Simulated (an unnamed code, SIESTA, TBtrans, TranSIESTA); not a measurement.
# Transport through C3 chain between two Re chains (relaxed at zero bias, lead layers held)

A study of how the conductance of C3 chain between two Re chains (relaxed at zero bias, lead layers held) changes with the level of theory. The current runs along the third cell vector; the first and last atoms are layers of the leads.

Main program and level: SIESTA 5.4.2, the unnamed code, TranSIESTA 5.4.2 and TBtrans 5.4.2; PBE, numerical atomic orbitals (DZP), PseudoDojo norm-conserving files converted to PSML; other levels are named step by step, in the first sound run; inputs show where later runs differ.

## Step 1: Starting point

The cell holds 15 atoms: 12 Re and 3 C. Its edges and angles: a = 9.000 Å, b = 9.000 Å, c = 30.733 Å, α = 90.0°, β = 90.0°, γ = 90.0°. Regions: left electrode layer, 4 atoms (4 Re); scattering region, 7 atoms (4 Re and 3 C); right electrode layer, 4 atoms (4 Re). Vacuum lies along a and b. The structure's axis is c.

## Step 2: Relaxing the channel

Contact distances set the coupling to the leads, so they are relaxed before any transport step; the lead layers are held so that they stay copies of the electrode cell.

Input file RELAX.fdf:

```
SystemLabel RELAX
NumberOfAtoms 15
NumberOfSpecies 2
%block ChemicalSpeciesLabel
  1 75 Re
  2 6 C
%endblock ChemicalSpeciesLabel
LatticeConstant 1.0 Ang
%block LatticeVectors
  9.000000 0.000000 0.000000
  0.000000 9.000000 0.000000
  0.000000 0.000000 30.733000
%endblock LatticeVectors
AtomicCoordinatesFormat Ang
%block AtomicCoordinatesAndAtomicSpecies
  4.500000 4.500000 1.125000 1
  4.500000 4.500000 3.375000 1
  4.500000 4.500000 5.625000 1
  4.500000 4.500000 7.875000 1
  4.500000 4.500000 10.125000 1
  4.500000 4.500000 12.375000 1
  4.500000 4.500000 14.081500 2
  4.500000 4.500000 15.311500 2
  4.500000 4.500000 16.651500 2
  4.500000 4.500000 18.358000 1
  4.500000 4.500000 20.608000 1
  4.500000 4.500000 22.858000 1
  4.500000 4.500000 25.108000 1
  4.500000 4.500000 27.358000 1
  4.500000 4.500000 29.608000 1
%endblock AtomicCoordinatesAndAtomicSpecies
XC.Functional GGA
XC.Authors PBE
PAO.BasisSize DZP
PAO.EnergyShift 0.01 Ry
PAO.SplitNorm 0.15
Mesh.Cutoff 300 Ry
ElectronicTemperature 800 K
Spin non-polarized
MaxSCFIterations 100
SCF.MustConverge false
SCF.DM.Tolerance 0.0002
SCF.H.Tolerance 0.002 eV
SCF.Mixer.Method Pulay
SCF.Mixer.Weight 0.1
SCF.Mixer.History 10
WriteMullikenPop 1
%block kgrid.MonkhorstPack
  1 0 0 0.0
  0 1 0 0.0
  0 0 3 0.0
%endblock kgrid.MonkhorstPack
MD.TypeOfRun Broyden
MD.Steps 40
MD.MaxForceTol 0.05 eV/Ang
MD.MaxDispl 0.15 Ang
Geometry.Must.Converge false
WriteForces true
WriteMDXmol true
%block Geometry.Constraints
  atom [1 -- 4]
  atom [12 -- 15]
%endblock Geometry.Constraints
```

The run is started by

```bash
$ OMP_NUM_THREADS=1 mpirun -n 4 siesta RELAX.fdf > relax.out
```

Output:

```text
[set-up: chosen lines alone; mixer, timer, moment and ruler lines and repeats of a warning are left out throughout]
                           *  WELCOME TO SIESTA  *
reinit: Reading from file RELAX.fdf
reinit: System Label: RELAX
Semicore shell(s) with  8 electrons included in the valence for Re
%block PAO.Basis                 # Define Basis set
# WARNING: This information might be incomplete!
Re                    5                    # Species label, number of l-shells
 n=5   0   1                         # n, l, Nzeta
   2.694
   1.000
 n=6   0   2                         # n, l, Nzeta
   6.393      4.691
   1.000      1.000
 n=5   1   1                         # n, l, Nzeta
   3.189
   1.000
 n=6   1   1                         # n, l, Nzeta
   6.393
   1.000
 n=5   2   2                         # n, l, Nzeta
   5.328      3.659
   1.000      1.000
C                     2                    # Species label, number of l-shells
 n=2   0   2                         # n, l, Nzeta
   4.484      3.048
   1.000      1.000
 n=2   1   2 P   1                   # n, l, Nzeta, Polarization, NzetaPol
   5.436      3.692
   1.000      1.000
%endblock PAO.Basis
siesta: System type = chain
initatomlists: Number of atoms, orbitals, and projectors:     15   267   408
redata: Spin configuration                          = none
redata: Mesh Cutoff                                 =   300.0000 Ry
redata: Max. number of SCF Iter                     =      100
Total number of electrons:   192.000000
siesta: k-grid: Number of k-points = 2
  [ 1 -- 4 ]
  [ 12 -- 15 ]
                        Begin Broyden opt. move =      0
Attempting to read DM from file... Failed...
InitMesh: MESH = 96 x 96 x 324 = 2985984
InitMesh: Mesh cutoff (required, used) =   300.000   307.172 Ry
[...]
iscf     Eharris(eV)        E_KS(eV)     FreeEng(eV)     dDmax    Ef(eV) dHmax(eV)
   scf:    1   -28431.872657   -28642.515145   -28642.893168  1.864840 -1.833829 44.166499
   scf:    2   -26737.739025   -28131.941965   -28132.300284  1.685943 -2.554350 88.254445
   scf:    3   -27833.642266   -28592.554839   -28593.024944  1.740276 -2.524893 52.505743
   scf:    4   -28702.760872   -28709.032276   -28709.525107  0.782898 -2.834519 18.117246
   scf:    5   -28719.395966   -28732.344915   -28732.771586  0.546128 -3.167270 10.751611
   scf:    6   -28722.519568   -28732.270637   -28732.670231  0.313002 -3.274328  8.417708
   scf:    7   -28711.829587   -28728.621262   -28728.967907  0.315585 -3.575246 11.676483
   scf:    8   -28739.587523   -28736.358305   -28736.746991  0.235380 -3.720550  4.123798
   scf:    9   -28735.190217   -28736.491889   -28736.903461  0.167054 -3.882751  4.301116
   scf:   10   -28737.560045   -28737.533708   -28737.955144  0.139859 -3.938549  1.027835
   scf:   11   -28737.497728   -28737.622723   -28738.049306  0.052324 -3.936486  0.859416
   scf:   12   -28737.615561   -28737.661132   -28738.078548  0.033991 -3.926311  0.525537
[... 218 or more further cycles, with the geometry moves between them ...]
   scf:   13   -28739.096660   -28739.096666   -28739.465674  0.000100 -3.931359  0.001391
SCF Convergence by DM+H criterion
max |DM_out - DM_in|         :     0.0000998730
max |H_out - H_in|      (eV) :     0.0013910439
SCF cycle converged after 13 iterations
[...]
siesta: E_KS(eV) =           -28739.0967
[...]
Max    0.396509    constrained
[...]
Begin Broyden opt. move =     13
[...]
InitMesh: MESH = 96 x 96 x 324 = 2985984
InitMesh: Mesh cutoff (required, used) =   300.000   307.172 Ry
[...]
iscf     Eharris(eV)        E_KS(eV)     FreeEng(eV)     dDmax    Ef(eV) dHmax(eV)
   scf:    1   -28739.019787   -28739.069308   -28739.438387  0.010264 -3.931891  0.595574
   scf:    2   -28410.738490   -28630.212278   -28630.585478  0.592501 -3.930124 38.884553
   scf:    3   -28740.874056   -28739.091809   -28739.460145  0.582987 -3.931897  0.236626
   scf:    4   -28739.097052   -28739.097304   -28739.466124  0.006918 -3.931588  0.042518
   scf:    5   -28739.096718   -28739.097131   -28739.466243  0.001862 -3.931343  0.030896
   scf:    6   -28739.096725   -28739.097024   -28739.466204  0.000933 -3.931297  0.038099
   scf:    7   -28739.097256   -28739.097212   -28739.466318  0.000768 -3.931301  0.014432
   scf:    8   -28739.097267   -28739.097245   -28739.466327  0.000362 -3.931343  0.009032
   scf:    9   -28739.097298   -28739.097277   -28739.466337  0.000333 -3.931367  0.003019
   scf:   10   -28739.097280   -28739.097279   -28739.466338  0.000060 -3.931366  0.002233
   scf:   11   -28739.097292   -28739.097286   -28739.466338  0.000120 -3.931376  0.001926
SCF Convergence by DM+H criterion
max |DM_out - DM_in|         :     0.0001196439
max |H_out - H_in|      (eV) :     0.0019259236
SCF cycle converged after 11 iterations
[...]
siesta: E_KS(eV) =           -28739.0973
[...]
Max    0.015779    constrained
[...]
outcoor: Relaxed atomic coordinates (Ang):
[...]
siesta: Final energy (eV):
siesta:  Band Struct. =   -5943.175864
siesta:       Kinetic =    8185.060888
siesta:       Hartree =   21724.027762
siesta:         Edftu =       0.000000
siesta:       Eso     =       0.000000
siesta:    Ext. field =       0.000000
siesta:         Exch. =   -5415.929159
siesta:         Corr. =    -377.776072
siesta:     Bulk bias =       0.000000
siesta:   Exch.-corr. =   -5793.705231
siesta:  Ion-electron =  -53283.822648
siesta:       Ion-ion =     429.341943
siesta:       Ekinion =       0.000000
siesta: D3 dispersion =       0.000000
siesta:         Total =  -28739.097286
siesta:         Fermi =      -3.931376
siesta: Atomic forces (eV/Ang):
siesta:      1   -0.000000    0.000000   -0.858891
siesta:      2    0.000000    0.000000    0.914318
siesta:      3    0.000000   -0.000000   -0.706407
siesta:      4   -0.000000    0.000000   -1.521969
siesta:      5    0.000000   -0.000000   -0.000436
siesta:      6    0.000000   -0.000000   -0.004403
siesta:      7   -0.000000    0.000000   -0.008383
siesta:      8    0.000000   -0.000000   -0.006699
siesta:      9   -0.000000   -0.000000    0.015779
siesta:     10    0.000000   -0.000000   -0.004467
siesta:     11    0.000000   -0.000000   -0.003163
siesta:     12   -0.000000    0.000000    1.527264
siesta:     13    0.000000   -0.000000    0.711130
siesta:     14   -0.000000    0.000000   -0.918505
siesta:     15    0.000000   -0.000000    0.860604
siesta: ----------------------------------------
siesta:    Tot    0.000000   -0.000000   -0.004229
[...]
WARNING: BASIS_ENTHALPY and BASIS_HARRIS_ENTHALPY files are deprecated. They will be removed in future releases.
[...]
Mulliken Atomic Populations:
Atom #   charge [q] valence [e]  Species
     1     0.001514   14.998486  Re
     2    -0.003589   15.003589  Re
     3     0.025496   14.974504  Re
     4    -0.009372   15.009372  Re
     5    -0.038562   15.038562  Re
     6     0.245426   14.754574  Re
     7    -0.240814    4.240814  C
     8     0.039915    3.960085  C
     9    -0.240705    4.240705  C
    10     0.245416   14.754584  Re
    11    -0.038648   15.038648  Re
    12    -0.009375   15.009375  Re
    13     0.025524   14.974476  Re
    14    -0.003449   15.003449  Re
    15     0.001222   14.998778  Re
--------------------
 Total    -0.000000
[...]
Job completed
Job completed
```

It took 3.2 min on 4 MPI ranks of Arm Neoverse V1, shared host; peak memory 1.1 GiB.

Relaxation path:

| step | energy less that of the first step (eV) |
| --- | --- |
| 1 | 0.0000 |
| 2 | 2.6119 |
| 3 | -1.0600 |
| 4 | -1.2768 |
| 5 | -1.3927 |
| 6 | -1.4042 |
| 7 | -1.4051 |
| 8 | -1.4006 |
| 9 | -1.4012 |
| 10 | -1.4053 |
| 11 | -1.3963 |
| 12 | -1.4023 |
| 13 | -1.4052 |

The atoms that moved most (Å):

| atom | dx | dy | dz | length |
| --- | --- | --- | --- | --- |
| Re10 | 0.000 | 0.000 | 0.157 | 0.157 |
| Re6 | 0.000 | 0.000 | -0.157 | 0.157 |
| C8 | 0.000 | 0.000 | 0.055 | 0.055 |
| Re11 | 0.000 | 0.000 | 0.041 | 0.041 |
| Re5 | 0.000 | 0.000 | -0.041 | 0.041 |
| C9 | 0.000 | 0.000 | 0.010 | 0.010 |
| C7 | 0.000 | 0.000 | -0.010 | 0.010 |

Numbers from this step:

```
free energy                            : -28739.4663 eV
Fermi energy                           : -3.931 eV
orbitals                               : 267
largest force component on a free atom : 0.01578 eV/Å
geometry steps                         : 14
```

The path lists 13 of the run's 14 geometries; the energy of the last one is missing from the table. From the first geometry to the last the energy changes by -1.41 eV.

(Part 1 of 5 ends here.)

[Logs are printed without paths, hosts, clocks, repeated set-up lines and the standing remarks that a program may print on its own settings, such as how far it seeks lower states.]

[Hosts, paths, dates, database ids (printed as entryN), source tags and the programs' standing remarks are cut or masked in the printed files.]

[The hand estimate by Mott's formula is printed only where it lies within 25 % of the full integral.]
